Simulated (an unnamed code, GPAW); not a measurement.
# Cutoff, mesh and smearing for a 6-layer slab of Rh(100), part 2 of 3

Wanted: a convergence study on the slab a 6-layer slab of Rh(100).

GPAW 26.7.0 and the unnamed code; unnamed-code plane waves; slab in vacuum with a dipole correction, relaxation (the session's first sound run).

So far, upper work function (eV): step 2 (relaxing the atoms) 5.07.

## 3. Plane waves, PBE

The work function is the vacuum plateau of the electrostatic potential less the Fermi level; a dipole layer lets the two faces have plateaus of their own.

This step: GPAW, PAW setups; slab in vacuum (GPAW 26.7.0).

Input file run.py:

```python
import json
import numpy as np
from ase import Atoms
from gpaw import GPAW, PW

slab = Atoms(
    ['Rh', 'Rh', 'Rh', 'Rh', 'Rh', 'Rh'],
    positions=[
        [1.34350, 1.34350, 8.00000],
        [0.00000, 0.00000, 9.90000],
        [1.34350, 1.34350, 11.80000],
        [-0.00000, 0.00000, 13.74591],
        [1.34350, 1.34350, 15.67423],
        [-0.00000, 0.00000, 17.52672]],
    cell=[[2.68701, 0.0, 0.0], [0.0, 2.68701, 0.0], [0.0, 0.0, 25.5]],
    pbc=[True, True, False])

slab.calc = GPAW(mode=PW(400), xc='PBE', kpts={'size': (12, 12, 1), 'gamma': True},
                 occupations={'name': 'fermi-dirac', 'width': 0.1}, nbands='140%',
                 convergence={'density': 1e-05}, maxiter=200,
                 poissonsolver={'dipolelayer': 'xy'},
                 symmetry={'tolerance': 1e-3}, txt='slab.txt')
result = {}
energy = slab.get_potential_energy()
fermi = slab.calc.get_fermi_level()
v = slab.calc.get_electrostatic_potential().mean((0, 1)) - fermi
n = slab.calc.get_pseudo_density().mean((0, 1))
L = slab.cell[2, 2]
z = np.arange(len(v)) * L / len(v)
low, high = slab.positions[:, 2].min(), slab.positions[:, 2].max()
below, above = np.interp([low - 5.8, high + 5.8], z, v)
slopes = [np.interp(x, z, np.gradient(v, z)) for x in (low - 5.8, high + 5.8)]
eps = np.array([[slab.calc.get_eigenvalues(k, s) for k in range(len(slab.calc.get_ibz_k_points()))]
                for s in range(slab.calc.get_number_of_spins())]) - fermi
top, bottom = eps[eps < 0].max(), eps[eps > 0].min()
dipole = slab.get_dipole_moment()[2]
print(f'energy {energy:.4f} eV, Fermi level {fermi:.4f} eV, dipole {dipole:.5f} e A')
print(f'potential 5.8 A off the faces, from the Fermi level: lower {below:.4f} eV, upper {above:.4f} eV')
print(f'slope of the potential there: lower {slopes[0]:.5f}, upper {slopes[1]:.5f} eV/A')
print(f'nearest levels on the mesh: {top:.4f} and {bottom:.4f} eV')
print('magnetic moment', round(slab.get_magnetic_moment(), 3))
result.update(energy=energy, fermi=fermi, dipole=dipole, below=below, above=above, slopes=slopes, edges=[top, bottom],
              z=z.tolist(), v=v.tolist(), n=n.tolist(), positions=slab.positions.tolist(),
              forces=slab.get_forces(apply_constraint=False).tolist(), moments=slab.get_magnetic_moments().tolist())
json.dump(result, open('result.json', 'w'))
```

Command:

```
$ OMP_NUM_THREADS=1 OPENBLAS_NUM_THREADS=1 python run.py
```

Log:

```text
energy -41.5275 eV, Fermi level 2.5230 eV, dipole -0.00050 e A
potential 5.8 A off the faces, from the Fermi level: lower 5.0340 eV, upper 5.0465 eV
slope of the potential there: lower -0.00006, upper 0.00003 eV/A
nearest levels on the mesh: -0.0018 and 0.0038 eV
magnetic moment 0.0
```

Numbers from this step:

```yaml
dipole_along_the_normal: -5.00e-4 e·Å
levels_nearest_the_fermi_level_on_the_mesh: -0.001824, 0.003752 eV from the Fermi level
upper_work_function: 5.046 eV
lower_work_function: 5.034 eV
```

The electrostatic potential energy of an electron (without an applied field's), less the Fermi level, planar mean oscillates, so the rows of the table below give means over windows of 1.91 Å about each position, cut where the curve ends. Its maxima inside the range that stand out by 2 % of the span (Å: eV): 8.9: -2.83, 10.8: -3.13, 12.8: -2.61, 14.7: -2.85, 16.6: -3.47. Its minima: 8.0: -21.6, 9.9: -22.2, 11.8: -22.1, 13.7: -22.0, 15.7: -22.0, 17.5: -21.8.

The electrostatic potential energy of an electron (without an applied field's), less the Fermi level, planar mean by z; means over each step:

z (Å), electrostatic potential energy of an electron (without an applied field's), less the Fermi level, planar mean (eV) and a bar from the least value:
```
     0.95        5.0 ##############################
     2.86        5.0 ##############################
     4.77        5.0 ##############################
     6.68        0.9 #######################
     8.59      -11.5 #
    10.50      -11.9 #
    12.41      -11.4 #
    14.32      -11.6 #
    16.23      -12.2 
    18.14       -7.8 ########
    20.05        4.9 ##############################
    21.96        5.0 ##############################
    23.87        5.0 ##############################
```

The pseudo valence density, planar mean oscillates, so the rows of the table below give means over windows of 1.91 Å about each position, cut where the curve ends. Its maxima inside the range that stand out by 2 % of the span (Å: e/Å³): 8.1: 2.19, 10.0: 2.18, 11.9: 2.15, 13.8: 2.22, 15.7: 2.24, 17.4: 2.14. Its minima: 8.9: 0.419, 10.8: 0.417, 12.8: 0.390, 14.7: 0.404, 16.6: 0.446.

Pseudo valence density, planar mean against z; means over each step:

```csv
z (Å),"pseudo valence density, planar mean (e/Å³)"
2.86,8.1e-6
4.77,0.00109
6.68,0.206
8.59,1.09
10.50,1.09
12.41,1.07
14.32,1.08
16.23,1.12
18.14,0.861
20.05,0.00683
21.96,4.9e-5
```

Force by atom:

```csv
atom,x (eV/Å),y (eV/Å),z (eV/Å),size
Rh1,0.000,0.000,0.214,0.214
Rh2,0.000,0.000,-0.470,0.470
Rh3,0.000,0.000,0.165,0.165
Rh4,0.000,0.000,-0.007,0.007
Rh5,0.000,0.000,-0.014,0.014
Rh6,0.000,0.000,0.112,0.112
```

The potential is flat to 5.6e-5 eV/Å where it is read, so the vacuum is wide enough. The geometry is the other program's minimum; here the largest force on a free atom is 0.11 eV/Å.

## 4. Cutoff 200

The cutoff limits how sharply the smooth valence waves can vary, which tells mostly near the atoms.

Edit run.py of step 3 so:

```diff
@@ -17,3 +17,3 @@
 
-slab.calc = GPAW(mode=PW(400), xc='PBE', kpts={'size': (12, 12, 1), 'gamma': True},
+slab.calc = GPAW(mode=PW(200), xc='PBE', kpts={'size': (12, 12, 1), 'gamma': True},
                  occupations={'name': 'fermi-dirac', 'width': 0.1}, nbands='140%',
```

Log:

```text
energy -38.2879 eV, Fermi level 2.5449 eV, dipole -0.00108 e A
potential 5.8 A off the faces, from the Fermi level: lower 5.0769 eV, upper 5.0829 eV
slope of the potential there: lower -0.00146, upper -0.00143 eV/A
nearest levels on the mesh: -0.0016 and 0.0093 eV
magnetic moment 0.0
```

The run finished. A setting was moved off its sound value on purpose, so it serves as a test and not as the result.

The fault put into the input: a cutoff under that of the base run: the energy of the cell lies 3.2 eV from the base value (ecut = 200).

The two runs compared:

```csv
quantity,this run,sound run,difference
upper work function (eV),5.0829,5.0465,0.0364
lower work function (eV),5.0769,5.0340,0.0429
```

One result that differs is the lower work function, 5.08 eV against 5.03 eV.

## 5. Cutoff 300

The cutoff limits how sharply the smooth valence waves can vary, which tells mostly near the atoms.

Edit run.py of step 4 so:

```diff
@@ -17,3 +17,3 @@
 
-slab.calc = GPAW(mode=PW(200), xc='PBE', kpts={'size': (12, 12, 1), 'gamma': True},
+slab.calc = GPAW(mode=PW(300), xc='PBE', kpts={'size': (12, 12, 1), 'gamma': True},
                  occupations={'name': 'fermi-dirac', 'width': 0.1}, nbands='140%',
```

Log:

```text
energy -40.0630 eV, Fermi level 2.5319 eV, dipole -0.00045 e A
potential 5.8 A off the faces, from the Fermi level: lower 5.0527 eV, upper 5.0654 eV
slope of the potential there: lower -0.00049, upper 0.00051 eV/A
nearest levels on the mesh: -0.0028 and 0.0015 eV
magnetic moment 0.0
```

The run finished. A setting was moved off its sound value on purpose, so it serves as a test and not as the result.

The fault put into the input: a cutoff under that of the base run: the energy of the cell lies 1.5 eV from the base value (ecut = 300).

Side by side:

```csv
quantity,this run,sound run,difference
upper work function (eV),5.0654,5.0465,0.0189
lower work function (eV),5.0527,5.0340,0.0188
```

## 6. Cutoff 700: ecut = 700

The cutoff limits how sharply the smooth valence waves can vary, which tells mostly near the atoms.

Edit run.py of step 5 so:

```diff
@@ -17,3 +17,3 @@
 
-slab.calc = GPAW(mode=PW(300), xc='PBE', kpts={'size': (12, 12, 1), 'gamma': True},
+slab.calc = GPAW(mode=PW(700), xc='PBE', kpts={'size': (12, 12, 1), 'gamma': True},
                  occupations={'name': 'fermi-dirac', 'width': 0.1}, nbands='140%',
```

Log:

```text
energy -41.7499 eV, Fermi level 2.5209 eV, dipole -0.00049 e A
potential 5.8 A off the faces, from the Fermi level: lower 5.0324 eV, upper 5.0451 eV
slope of the potential there: lower -0.00000, upper -0.00001 eV/A
nearest levels on the mesh: -0.0017 and 0.0044 eV
magnetic moment 0.0
```

Numbers from this step:

```yaml
dipole_along_the_normal: -4.87e-4 e·Å
levels_nearest_the_fermi_level_on_the_mesh: -0.001699, 0.004373 eV from the Fermi level
upper_work_function: 5.045 eV
lower_work_function: 5.032 eV
```

The electrostatic potential energy of an electron (without an applied field's), less the Fermi level, planar mean oscillates, so the rows of the table below give means over windows of 1.91 Å about each position, cut where the curve ends. Its maxima inside the range that stand out by 2 % of the span (Å: eV): 8.9: -2.83, 10.9: -3.28, 12.8: -2.61, 14.7: -2.81, 16.6: -3.47. Its minima: 8.0: -21.6, 9.9: -22.1, 11.8: -22.1, 13.8: -22.0, 15.7: -22.2, 17.5: -21.8.

Electrostatic potential energy of an electron (without an applied field's), less the Fermi level, planar mean against z; means over each step:

z (Å), electrostatic potential energy of an electron (without an applied field's), less the Fermi level, planar mean (eV) and a bar from the least value:
```
     0.95        5.0 ##############################
     2.86        5.0 ##############################
     4.77        5.0 ##############################
     6.68        0.9 #######################
     8.59      -11.5 #
    10.50      -11.8 #
    12.41      -11.4 #
    14.32      -11.6 #
    16.23      -12.2 
    18.14       -7.8 ########
    20.05        4.9 ##############################
    21.96        5.0 ##############################
    23.87        5.0 ##############################
```

The pseudo valence density, planar mean oscillates, so the rows of the table below give means over windows of 1.91 Å about each position, cut where the curve ends. Its maxima inside the range that stand out by 2 % of the span (Å: e/Å³): 8.0: 2.25, 9.9: 2.27, 11.8: 2.27, 13.7: 2.25, 15.6: 2.24, 17.5: 2.26. Its minima: 8.9: 0.419, 10.8: 0.416, 12.8: 0.390, 14.7: 0.403, 16.6: 0.446.

Table of pseudo valence density, planar mean by z; means over each step:

z (Å), pseudo valence density, planar mean (e/Å³) and a bar:
```
     2.86       0.00 
     4.77       0.00 
     6.68       0.20 #####
     8.59       1.09 #############################
    10.50       1.09 #############################
    12.41       1.07 ############################
    14.32       1.08 #############################
    16.23       1.12 ##############################
    18.14       0.87 #######################
    20.05       0.01 
    21.96       0.00
```

Force by atom:

```csv
atom,x (eV/Å),y (eV/Å),z (eV/Å),size
Rh1,0.000,0.000,0.222,0.222
Rh2,0.000,0.000,-0.468,0.468
Rh3,0.000,0.000,0.162,0.162
Rh4,0.000,0.000,-0.005,0.005
Rh5,0.000,0.000,-0.013,0.013
Rh6,0.000,0.000,0.102,0.102
```

The upper face's work function is 5.045 eV, against 5.046 eV in the first plane-wave PBE run at this geometry.

## 7. K mesh 4×4

The mesh in the plane samples the bands: a metal's Fermi level needs it dense, and band edges must lie on it.

Edit run.py of step 6 so:

```diff
@@ -17,3 +17,3 @@
 
-slab.calc = GPAW(mode=PW(700), xc='PBE', kpts={'size': (12, 12, 1), 'gamma': True},
+slab.calc = GPAW(mode=PW(400), xc='PBE', kpts={'size': (4, 4, 1), 'gamma': True},
                  occupations={'name': 'fermi-dirac', 'width': 0.1}, nbands='140%',
```

Log:

```text
energy -42.4082 eV, Fermi level 2.5530 eV, dipole -0.00032 e A
potential 5.8 A off the faces, from the Fermi level: lower 4.9847 eV, upper 4.9928 eV
slope of the potential there: lower -0.00009, upper 0.00001 eV/A
nearest levels on the mesh: -0.0009 and 0.0180 eV
magnetic moment 0.0
```

The run finished with changed settings (kpts = [4, 4]); it serves as a test.

Side by side:

```csv
quantity,this run,sound run,difference
upper work function (eV),4.9928,5.0465,-0.0536
lower work function (eV),4.9847,5.0340,-0.0493
```

The two runs differ clearly in the upper work function: 4.99 eV against 5.05 eV.

## 8. K mesh 7×7

The mesh in the plane samples the bands: a metal's Fermi level needs it dense, and band edges must lie on it.

Edit run.py of step 7 so:

```diff
@@ -17,3 +17,3 @@
 
-slab.calc = GPAW(mode=PW(400), xc='PBE', kpts={'size': (4, 4, 1), 'gamma': True},
+slab.calc = GPAW(mode=PW(400), xc='PBE', kpts={'size': (7, 7, 1), 'gamma': True},
                  occupations={'name': 'fermi-dirac', 'width': 0.1}, nbands='140%',
```

Log:

```text
energy -41.6785 eV, Fermi level 2.4894 eV, dipole -0.00052 e A
potential 5.8 A off the faces, from the Fermi level: lower 5.0850 eV, upper 5.0978 eV
slope of the potential there: lower -0.00003, upper 0.00001 eV/A
nearest levels on the mesh: -0.0247 and 0.0313 eV
magnetic moment 0.0
```

The run finished with changed settings (kpts = [7, 7]); it serves as a test.

Side by side:

```csv
quantity,this run,sound run,difference
upper work function (eV),5.0978,5.0465,0.0514
lower work function (eV),5.0850,5.0340,0.0510
```

The two runs differ clearly in the upper work function: 5.10 eV against 5.05 eV.

## 9. K mesh 18×18: kpts = [18, 18]

The mesh in the plane samples the bands: a metal's Fermi level needs it dense, and band edges must lie on it.

Edit run.py of step 8 so:

```diff
@@ -17,3 +17,3 @@
 
-slab.calc = GPAW(mode=PW(400), xc='PBE', kpts={'size': (7, 7, 1), 'gamma': True},
+slab.calc = GPAW(mode=PW(400), xc='PBE', kpts={'size': (18, 18, 1), 'gamma': True},
                  occupations={'name': 'fermi-dirac', 'width': 0.1}, nbands='140%',
```

Log:

```text
energy -41.5432 eV, Fermi level 2.5202 eV, dipole -0.00053 e A
potential 5.8 A off the faces, from the Fermi level: lower 5.0360 eV, upper 5.0492 eV
slope of the potential there: lower -0.00006, upper 0.00005 eV/A
nearest levels on the mesh: -0.0118 and 0.0049 eV
magnetic moment 0.0
```

Numbers from this step:

```yaml
dipole_along_the_normal: -5.31e-4 e·Å
levels_nearest_the_fermi_level_on_the_mesh: -0.01183, 0.004893 eV from the Fermi level
upper_work_function: 5.049 eV
lower_work_function: 5.036 eV
```

The upper face's work function is 5.049 eV, against 5.046 eV in the first plane-wave PBE run at this geometry.

## 10. Scheme Methfessel-Paxton of order 0 (Gaussian), smearing 0.2

Smearing changes the occupations near the Fermi level, and with them the level itself. Smearing helps the SCF of a metal converge, but it blurs occupations at band edges near the Fermi level.

Edit run.py of step 9 so:

```diff
@@ -17,4 +17,4 @@
 
-slab.calc = GPAW(mode=PW(400), xc='PBE', kpts={'size': (18, 18, 1), 'gamma': True},
-                 occupations={'name': 'fermi-dirac', 'width': 0.1}, nbands='140%',
+slab.calc = GPAW(mode=PW(400), xc='PBE', kpts={'size': (12, 12, 1), 'gamma': True},
+                 occupations={'name': 'methfessel-paxton', 'width': 0.2}, nbands='140%',
                  convergence={'density': 1e-05}, maxiter=200,
```

Log:

```text
energy -41.5299 eV, Fermi level 2.5221 eV, dipole -0.00052 e A
potential 5.8 A off the faces, from the Fermi level: lower 5.0377 eV, upper 5.0506 eV
slope of the potential there: lower -0.00009, upper 0.00017 eV/A
nearest levels on the mesh: -0.0041 and 0.0006 eV
magnetic moment 0.0
```

Numbers from this step:

```yaml
dipole_along_the_normal: -5.21e-4 e·Å
levels_nearest_the_fermi_level_on_the_mesh: -0.004096, 6.10e-4 eV from the Fermi level
upper_work_function: 5.051 eV
lower_work_function: 5.038 eV
```

The electrostatic potential energy of an electron (without an applied field's), less the Fermi level, planar mean by z:

```csv
z (Å),"electrostatic potential energy of an electron (without an applied field's), less the Fermi level, planar mean (eV)"
0.0,5.04
0.5,5.04
1.0,5.04
1.5,5.04
2.0,5.04
2.5,5.04
3.0,5.04
3.5,5.04
4.0,5.04
4.5,5.03
5.0,5.02
5.5,4.96
6.0,4.75
6.5,3.98
7.0,1.08
7.5,-9.42
8.0,-21.5
8.5,-9.88
9.0,-3.03
9.5,-13.4
10.0,-21.4
10.5,-7.63
11.0,-4.04
11.5,-16.6
12.0,-19.5
12.5,-5.27
13.0,-4.46
13.5,-18.2
14.0,-17.9
14.5,-4.43
15.0,-5.84
15.5,-20.1
16.0,-15.9
16.5,-3.97
17.0,-9.28
17.5,-21.6
18.0,-10.3
18.5,0.773
19.0,3.91
19.5,4.74
20.0,4.96
20.5,5.03
21.0,5.04
21.5,5.05
22.0,5.05
22.5,5.05
23.0,5.05
23.5,5.05
24.0,5.05
24.5,5.05
25.0,5.05
```

The upper face's work function is 5.051 eV, against 5.046 eV in the first plane-wave PBE run at this geometry.

(Continued in part 3 of 3.)

[Logs are printed without paths, hosts, clocks, repeated set-up lines and the standing remarks that a program may print on its own settings, such as how far it seeks lower states.]

[Hosts, paths, dates, database ids (printed as entryN), source tags and the programs' standing remarks are cut or masked in the printed files.]
